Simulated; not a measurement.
## 1 ML Fe on Os(0001), fcc site, 2 substrate layers: parallel and opposed starts

A self-consistent run ends on one state, which hangs on the start. Several orders of 1 ML Fe on Os(0001), fcc site, 2 substrate layers are therefore started and their energies compared.

Calculated with an electronic-structure code; PBE; plane-wave spin-polarised DFT, collinear, PAW, relaxation of atoms; PAW set soft_1.

### Step 1. The structure

The cell holds 3 atoms: 2 Os and 1 Fe. Cell: a = 2.734 Å, b = 2.734 Å, c = 18.260 Å, α = 90.0°, β = 90.0°, γ = 120.0°. pseudomorphic film on a typed substrate lattice, hard-sphere layer spacings, unrelaxed, 14 A of vacuum. Vacuum lies along c.

### Step 2. A first, coarse relaxation

The free atoms are relaxed at fixed cell.

input.yaml

```yaml
crystal:
  lattice:
    - [2.7341, 0.0, 0.0]
    - [-1.36705, 2.3678, 0.0]
    - [0.0, 0.0, 18.25976]
  atoms:
    - { symbol: Os, position: [0.0, 0.0, 0.383357] }
    - { symbol: Os, position: [0.666667, 0.333333, 0.501641] }
    - { symbol: Fe, position: [0.333333, 0.666667, 0.616643], spin: 2.8 }
magnetization:
  spin_polarized: true
kpoints:
  mp_grid: { grid: [12, 12, 1] }
hamiltonian:
  xc: pbe
  pseudopotentials: { kind: paw, paw: { folder: soft_1 } }
scf:
  occupations: { method: fermi_dirac, width: 0.1 }
  lower_state_search: "off"
relax:
  adjacent_minimum: "off"
  f_tol: 0.05
  max_steps: 40
```

Launch:

```
$ dft run input.yaml --threads 4 --pin off --max-ram 8192MiB --backend cpu --events-out ev --progress --plain --runs-dir out
```

Numbers of over 12 decimals in the logs are rounded to 6 here.

The log of the run:

```text
Warning: the atoms were moved onto the symmetric positions of the space group found under crystal.symmetry.tolerance 1.0e-5 (fractional; no operation is sought that the atoms, as they stand in a round, miss by more than twice it, and no atom is moved by as much as it), and the run uses the moved positions. Before a round's move an operation carried an atom to 2.73e-6 Å from where it should land, the largest such dist [...]
Engine: dft, aarch64-unknown-linux-gnu
Pseudopotentials: kind: paw
Pseudopotential: Os, paw, valence charge 16, recommended cutoff 420 eV (normal), soft_1/Os.paw
Pseudopotential: Fe, paw, valence charge 16, recommended cutoff 420 eV (normal), soft_1/Fe.paw
Functional definition: PBE
  parameter kappa = 0.804
  parameter beta = 0.066725
  exchange = pbe_x(kappa = kappa, mu = beta*pi^2/3)
  correlation = pbe_c(beta = beta)
Crystal: 3 atoms, lattice volume = 118.210 Å³
Basis set: ecut = 420 eV, 2311 PW (Γ), exchange–correlation on 40×40×250 points (8 copies of the dense FFT grid, shifted against one another)
Bands: 31, of which v1, the nominal top of the filled ones, is band 24 counted from 1 (23 counted from 0)
Symmetry: 6 space group operations
Space group: P3m1 (ITA 156), of the structure as read, at distance tolerance 4.9e-5 Å
Magnetic group: BNS 156.49 (UNI 1279), of the structure as read, at distance tolerance 4.9e-5 Å
k-points: 19 of 144 (time reversal used)
Non-local potential: Os, projectors of the file, l = 0: 3, l = 1: 2, l = 2: 2, l = 3: 1
Non-local potential: Fe, projectors of the file, l = 0: 3, l = 1: 2, l = 2: 3, l = 3: 1
PAW form: soft (Blöchl's): semilocal exchange-correlation on the pseudo side does not see the compensation charge
PAW one-centre angular grid: Os, 590 points (default); XC on 64 Gauss nodes
PAW one-centre angular grid: Fe, 590 points (default); XC on 64 Gauss nodes
Initial density: superposition of atomic densities (neutral atoms: chi_scale 0, normalization atom)
Starting moments: Σ|m| = 2.8 μB on 1 of 3 sites
Initial wavefunctions: pseudopotential atomic-orbital guess
Functional: x = pbe(κ = 0.804, μ = 0.219515), c = pbe(β = 0.066725)
SCF iter   1: F=—  HF=-27251.179009 eV  |F-HF|=—  |Δ(HF+E_count)|=         —  Δρ=6.99e-2 (↑2.80e-2 ↓6.99e-2)  dr2=4.17e1  dr2_m=8.03e-1  M=1.777 μB ∫|m|=2.050 μB  β_m=0.30  ethr=3.10e-3  ⟨swp⟩=8.3  Hψ=5881  notcnv=0
preconditioner: auto → LDOS  [metal: Δε(μ)=0.006 eV  Ē_g=5.938 eV  σ=0.100 eV  W_gap=0.01  n_scr=12 (ndim 8)  ℏωp=16.7 eV  f_vac=0.556  D(μ)=3.77/eV (n_scr^D=12)]
spin=Collinear: LDOS preconditioning applied to the charge; magnetization (m = ρ↑ − ρ↓) channel mixes plain (no charge-response kernel on spin).
SCF iter   2: F=—  HF=-27250.231920 eV  |F-HF|=—  |Δ(HF+E_count)|=   9.47e-1  Δρ=4.01e-2 (↑2.21e-2 ↓4.01e-2)  dr2=2.08e1  dr2_m=1.66e-1  M=1.884 μB ∫|m|=2.244 μB  β_m=0.30  ethr=3.10e-3  ⟨swp⟩=2.1  Hψ=2128  notcnv=0  defer=1
SCF iter   3: F=—  HF=-27249.718099 eV  |F-HF|=—  |Δ(HF+E_count)|=   5.14e-1  Δρ=1.17e-2 (↑1.17e-2 ↓6.53e-3)  dr2=8.17e-1  dr2_m=4.59e-2  M=2.180 μB ∫|m|=2.652 μB  β_m=1.00  ethr=3.10e-3  ⟨swp⟩=2.9  Hψ=2013  notcnv=0  defer=1
SCF iter   4: F=—  HF=-27249.728969 eV  |F-HF|=—  |Δ(HF+E_count)|=   1.09e-2  Δρ=6.43e-3 (↑6.43e-3 ↓4.93e-3)  dr2=2.82e-2  dr2_m=3.10e-2  M=2.205 μB ∫|m|=2.877 μB  β_m=1.00  ethr=1.70e-3  ⟨swp⟩=2.1  Hψ=1693  notcnv=0
SCF iter   5: F=—  HF=-27249.735839 eV  |F-HF|=—  |Δ(HF+E_count)|=   6.87e-3  Δρ=4.09e-3 (↑2.03e-3 ↓4.09e-3)  dr2=4.89e-2  dr2_m=9.00e-3  M=2.237 μB ∫|m|=3.004 μB  β_m=1.00  ethr=5.88e-5  ⟨swp⟩=2.5  Hψ=2199  notcnv=0
SCF iter   6: F=—  HF=-27249.747626 eV  |F-HF|=—  |Δ(HF+E_count)|=   1.18e-2  Δρ=9.56e-4 (↑9.40e-4 ↓9.56e-4)  dr2=6.57e-3  dr2_m=3.87e-4  M=2.228 μB ∫|m|=3.038 μB  β_m=0.30  ethr=5.88e-5  ⟨swp⟩=2.0  Hψ=1295  notcnv=0
Mixer restart at iter 6: flushing history
spin-set hold released at iteration 6 (site moments contracting): the magnetisation degrees of freedom join the quasi-Newton model from the next iteration; the mixer history was flushed
SCF iter   7: F=—  HF=-27249.761623 eV  |F-HF|=—  |Δ(HF+E_count)|=   1.40e-2  Δρ=1.51e-3 (↑1.12e-3 ↓1.51e-3)  dr2=3.40e-3  dr2_m=1.60e-3  M=2.243 μB ∫|m|=3.067 μB  β_m=0.65  ethr=1.37e-5  ⟨swp⟩=1.5  Hψ=1315  notcnv=0
SCF iter   8: F=—  HF=-27249.776540 eV  |F-HF|=—  |Δ(HF+E_count)|=   1.49e-2  Δρ=2.76e-3 (↑1.07e-3 ↓2.76e-3)  dr2=2.19e-2  dr2_m=3.82e-3  M=2.277 μB ∫|m|=3.131 μB  β_m=0.82  ethr=7.07e-6  ⟨swp⟩=2.0  Hψ=2083  notcnv=0
SCF iter   9: F=—  HF=-27249.779245 eV  |F-HF|=—  |Δ(HF+E_count)|=   2.71e-3  Δρ=1.15e-3 (↑1.14e-3 ↓1.15e-3)  dr2=4.40e-3  dr2_m=4.31e-5  M=2.282 μB ∫|m|=3.168 μB  β_m=0.70  ethr=7.07e-6  ⟨swp⟩=2.2  Hψ=2025  notcnv=0
SCF iter  10: F=—  HF=-27249.778711 eV  |F-HF|=—  |Δ(HF+E_count)|=   5.34e-4  Δρ=7.94e-4 (↑7.94e-4 ↓7.46e-4)  dr2=3.56e-3  dr2_m=1.03e-5  M=2.289 μB ∫|m|=3.180 μB  β_m=0.57  ethr=7.07e-6  ⟨swp⟩=2.1  Hψ=2244  notcnv=0
SCF iter  11: F=—  HF=-27249.778538 eV  |F-HF|=—  |Δ(HF+E_count)|=   1.73e-4  Δρ=3.17e-4 (↑3.17e-4 ↓2.41e-4)  dr2=3.23e-4  dr2_m=6.03e-6  M=2.283 μB ∫|m|=3.175 μB  β_m=0.58  ethr=7.07e-6  ⟨swp⟩=1.7  Hψ=1308  notcnv=0
SCF iter  12: F=—  HF=-27249.778499 eV  |F-HF|=—  |Δ(HF+E_count)|=   3.94e-5  Δρ=1.07e-4 (↑1.07e-4 ↓5.72e-5)  dr2=1.82e-5  dr2_m=3.78e-6  M=2.280 μB ∫|m|=3.173 μB  β_m=0.62  ethr=1.30e-7  ⟨swp⟩=3.6  Hψ=4618  notcnv=0
SCF iter  13: F=-27249.778499 eV  HF=-27249.778500 eV  |F-HF|=9.32e-7  |Δ(HF+E_count)|=   9.90e-7  Δρ=3.12e-5 (↑2.68e-5 ↓3.12e-5)  dr2=2.67e-6  dr2_m=7.96e-7  M=2.279 μB ∫|m|=3.173 μB  ethr=3.80e-8  ⟨swp⟩=4.0  Hψ=3574  notcnv=0
SCF 1 converged in 13 iterations: F = -27249.778499 eV  dr2 = 2.67e-6
[...]
relax step   1: F+E_penalty+E_count = -27249.77849875 eV  Δ(F+E_penalty+E_count) = +0.000e0 eV  max|allowed force component| = 6.224e-1 eV/Å  Δτ_max = 0.0000 Å  (13 SCF iters, dr2 threshold 6.25e-5 eV, accepted)
[...]
relax step   2: F+E_penalty+E_count = -27249.76779367 eV  Δ(F+E_penalty+E_count) = +1.071e-2 eV  max|allowed force component| = 9.025e-1 eV/Å  Δτ_max = 0.0757 Å  (8 SCF iters, dr2 threshold 2.42e-5 eV, rejected (line search))
[...]
relax step   4: F+E_penalty+E_count = -27249.79636409 eV  Δ(F+E_penalty+E_count) = +5.320e-4 eV  max|allowed force component| = 9.363e-2 eV/Å  Δτ_max = 0.0187 Å  (10 SCF iters, rejected (line search))
[...]
relax step   5: F+E_penalty+E_count = -27249.79731983 eV  Δ(F+E_penalty+E_count) = -4.238e-4 eV  max|allowed force component| = 6.015e-4 eV/Å  Δτ_max = 0.0059 Å  (9 SCF iters, accepted)
SCF converged after 9 iterations
Magnetization: 2.3513 μB (25.1757 up, 22.8243 down)
Absolute magnetization: 3.1979 μB (∫|ρ↑−ρ↓|, with the PAW one-centre terms)
Spin contamination: 0.4948 ħ² per cell (⟨S²⟩ above its minimum at these occupations)
Per-site moments (μB) at R_I (Å): [(-0.168292, 1.084017), (-0.128258, 1.084017), (2.704795, 1.095282)]
Free energy (F): -27249.797320 eV
Harris-Foulkes:  -27249.797320 eV  (|F-HF|=6.49e-8)
Internal energy: -27249.649833 eV  (E = F + TS)
E sigma→0 (E₀):  -27249.723576 eV
Entropy (-TS):   -0.147487 eV (-49.162 meV/atom)
Fermi energy:    4.832185 eV
--- Per-component energies (eV) ---
  E_band       = -1229.991923
  E_kinetic    = 1305.680080
  E_local      = -47432.733763  (includes V_loc(G=0)·N_el)
  E_nonlocal   = 686.270774
  E_hartree    = 22832.988146
  E_xc         = -573.337607
  E_vxc        = -627.715254  (∫ρ·V_xc dr)
  E_paw        = -19478.015555  (= ΣΔE_a)
  E_vpaw       = -827.451112  (= ΣTr[D̂ρ^β])
  E_aug_tail   = -0.000120  (compensation charges beyond the density's cutoff)
  E_ewald      = 15409.498212
  E_smearing   = -0.147487  (= −TS)
  E_closure    = -0.000000  (closes the sum)
  Σ components = -27249.797320   (vs F -27249.797320, Δ=0.00e0)
--- Forces (eV/Å), atoms counted from 1 ---
  atom   1  Os    -0.00000000     0.00000000    -0.00031517
  atom   2  Os     0.00000000    -0.00000000    -0.00036897
  atom   3  Fe     0.00000000    -0.00000000     0.00056017
  max |Σ_I F_I| component: 1.24e-4 eV/Å
--- Relaxed structure (5 steps of the walk, 3 accepted, 0 SCFs on fresh bases) ---
  F+E_penalty+E_count = -27249.79731983 eV   max|allowed force component| = 6.015e-4 eV/Å
  atoms:
    - { symbol: Os, position: [3.7235585682250447e-19, 0, 0.384864] }
    - { symbol: Os, position: [0.666667, 0.333333, 0.499925] }
    - { symbol: Fe, position: [0.333333, 0.666667, 0.616852] }
```

Wall time 17 s (4 threads of Arm Neoverse V1, shared host); peak memory 0.45 GiB.

The steps of the relaxation:

```
step  energy less that of the first step (eV)  largest force component (eV/Å)
   1                                   0.0000                          0.6224
   2                                   0.0107                          0.9025
   3                                  -0.0184                          0.1010
   4                                  -0.0179                          0.0936
   5                                  -0.0188                          0.0006
```

Relaxation steps 2, 4 were tried and not accepted.

The run keeps the 6 symmetry operations that it works with, so distortions that break them were not tested.

The atoms that moved most (Å):

```csv
atom,dx,dy,dz,length
Os2,0.000,0.000,-0.031,0.031
Os1,0.000,0.000,0.028,0.028
```

Final coordinates:

```xyz
3
Lattice="2.7341 0.0000 0.0000 -1.3670 2.3678 0.0000 0.0000 0.0000 18.2598" Properties=species:S:1:pos:R:3
Os    0.0000    0.0000    7.0275
Os    1.3670    0.7893    9.1285
Fe    0.0000    1.5785   11.2636
```

The relaxation ends 6.3 meV an atom lower, with a largest force component of 6.0e-4 eV/Å.

### Step 3. Relaxing the structure

Starting from the last geometry, the atoms are relaxed further.

input.yaml, the sections that differ from step 2:

```yaml
crystal:
  lattice:
    - [2.73409997, 0.0, 0.0]
    - [-1.36704998, 2.36780003, 0.0]
    - [0.0, 0.0, 18.25976]
  atoms:
    - { symbol: Os, position: [0.0, 0.0, 0.38486357] }
    - { symbol: Os, position: [0.66666667, 0.33333333, 0.49992524] }
    - { symbol: Fe, position: [0.33333333, 0.66666667, 0.61685219], spin: 2.8 }
kpoints:
  mp_grid: { grid: [18, 18, 1] }
relax:
  adjacent_minimum: "off"
  f_tol: 0.01
  max_steps: 60
# magnetization, hamiltonian, scf: as in step 2
```

The log of the run:

```text
[...]
Crystal: 3 atoms, lattice volume = 118.210 Å³
Basis set: ecut = 420 eV, 2311 PW (Γ), exchange–correlation on 40×40×250 points (8 copies of the dense FFT grid, shifted against one another)
Bands: 31, of which v1, the nominal top of the filled ones, is band 24 counted from 1 (23 counted from 0)
Symmetry: 6 space group operations
[...]
k-points: 37 of 324 (time reversal used)
[...]
Starting moments: Σ|m| = 2.8 μB on 1 of 3 sites
[...]
SCF iter   1: F=—  HF=-27251.160017 eV  |F-HF|=—  |Δ(HF+E_count)|=         —  Δρ=6.78e-2 (↑2.79e-2 ↓6.78e-2)  dr2=3.90e1  dr2_m=7.28e-1  M=1.815 μB ∫|m|=2.082 μB  β_m=0.30  ethr=3.10e-3  ⟨swp⟩=8.3  Hψ=11582  notcnv=0
[...]
SCF iter  15: F=-27249.798630 eV  HF=-27249.798630 eV  |F-HF|=6.84e-8  |Δ(HF+E_count)|=   3.02e-7  Δρ=5.80e-6 (↑3.80e-6 ↓5.80e-6)  dr2=9.53e-8  dr2_m=7.39e-9  M=2.380 μB ∫|m|=3.178 μB  ethr=5.21e-9  ⟨swp⟩=4.5  Hψ=7189  notcnv=0
SCF 1 converged in 15 iterations: F = -27249.798630 eV  dr2 = 9.53e-8
[...]
relax step   1: F+E_penalty+E_count = -27249.79862972 eV  Δ(F+E_penalty+E_count) = +0.000e0 eV  max|allowed force component| = 2.280e-2 eV/Å  Δτ_max = 0.0000 Å  (15 SCF iters, dr2 threshold 2.50e-6 eV, accepted)
[...]
relax step   2: F+E_penalty+E_count = -27249.79862644 eV  Δ(F+E_penalty+E_count) = +3.286e-6 eV  max|allowed force component| = 2.441e-2 eV/Å  Δτ_max = 0.0024 Å  (7 SCF iters, rejected (line search))
[...]
relax step   4: F+E_penalty+E_count = -27249.79862621 eV  Δ(F+E_penalty+E_count) = +3.581e-6 eV  max|allowed force component| = 2.449e-2 eV/Å  Δτ_max = 0.0024 Å  (7 SCF iters, rejected (line search))
[...]
relax step   5: F+E_penalty+E_count = -27249.79865007 eV  Δ(F+E_penalty+E_count) = -2.027e-5 eV  max|allowed force component| = 1.821e-3 eV/Å  Δτ_max = 0.0011 Å  (6 SCF iters, accepted)
SCF converged after 6 iterations
Magnetization: 2.3815 μB (25.1907 up, 22.8093 down)
Absolute magnetization: 3.1779 μB (∫|ρ↑−ρ↓|, with the PAW one-centre terms)
[...]
Per-site moments (μB) at R_I (Å): [(-0.153506, 1.083433), (-0.117381, 1.083433), (2.709045, 1.095367)]
Free energy (F): -27249.798650 eV
[...]
Internal energy: -27249.651252 eV  (E = F + TS)
E sigma→0 (E₀):  -27249.724951 eV
Entropy (-TS):   -0.147399 eV (-49.133 meV/atom)
Fermi energy:    4.838868 eV
[...]
--- Forces (eV/Å), atoms counted from 1 ---
  atom   1  Os     0.00000000     0.00000000    -0.00000212
  atom   2  Os    -0.00000000    -0.00000000    -0.00187803
  atom   3  Fe    -0.00000000    -0.00000000     0.00170925
  max |Σ_I F_I| component: 1.71e-4 eV/Å
--- Relaxed structure (5 steps of the walk, 3 accepted, 0 SCFs on fresh bases) ---
  F+E_penalty+E_count = -27249.79865007 eV   max|allowed force component| = 1.821e-3 eV/Å
  atoms:
    - { symbol: Os, position: [0, 0, 0.384924] }
    - { symbol: Os, position: [0.666667, 0.333333, 0.499888] }
    - { symbol: Fe, position: [0.333333, 0.666667, 0.616829] }
```

Wall time 28 s (4 threads); peak memory 0.53 GiB.

Hardly anything moved in the relaxation; the energy changed by under 0.2 meV an atom.

(Continued in part 2 of 2.)

[Logs and program files are shortened in this print: banners, set-up blocks, solver, clock and traceback lines can be left out without a mark of their own.]

[Logs are printed without paths, hosts, clocks, repeated set-up lines and the standing remarks that a program may print on its own settings, such as how far it seeks lower states.]

[Hosts, paths, dates, database ids (printed as entryN), source tags and the programs' standing remarks are cut or masked in the printed files.]

[Where a cell is said to come from a database of computed structures, the database is the Materials Project.]
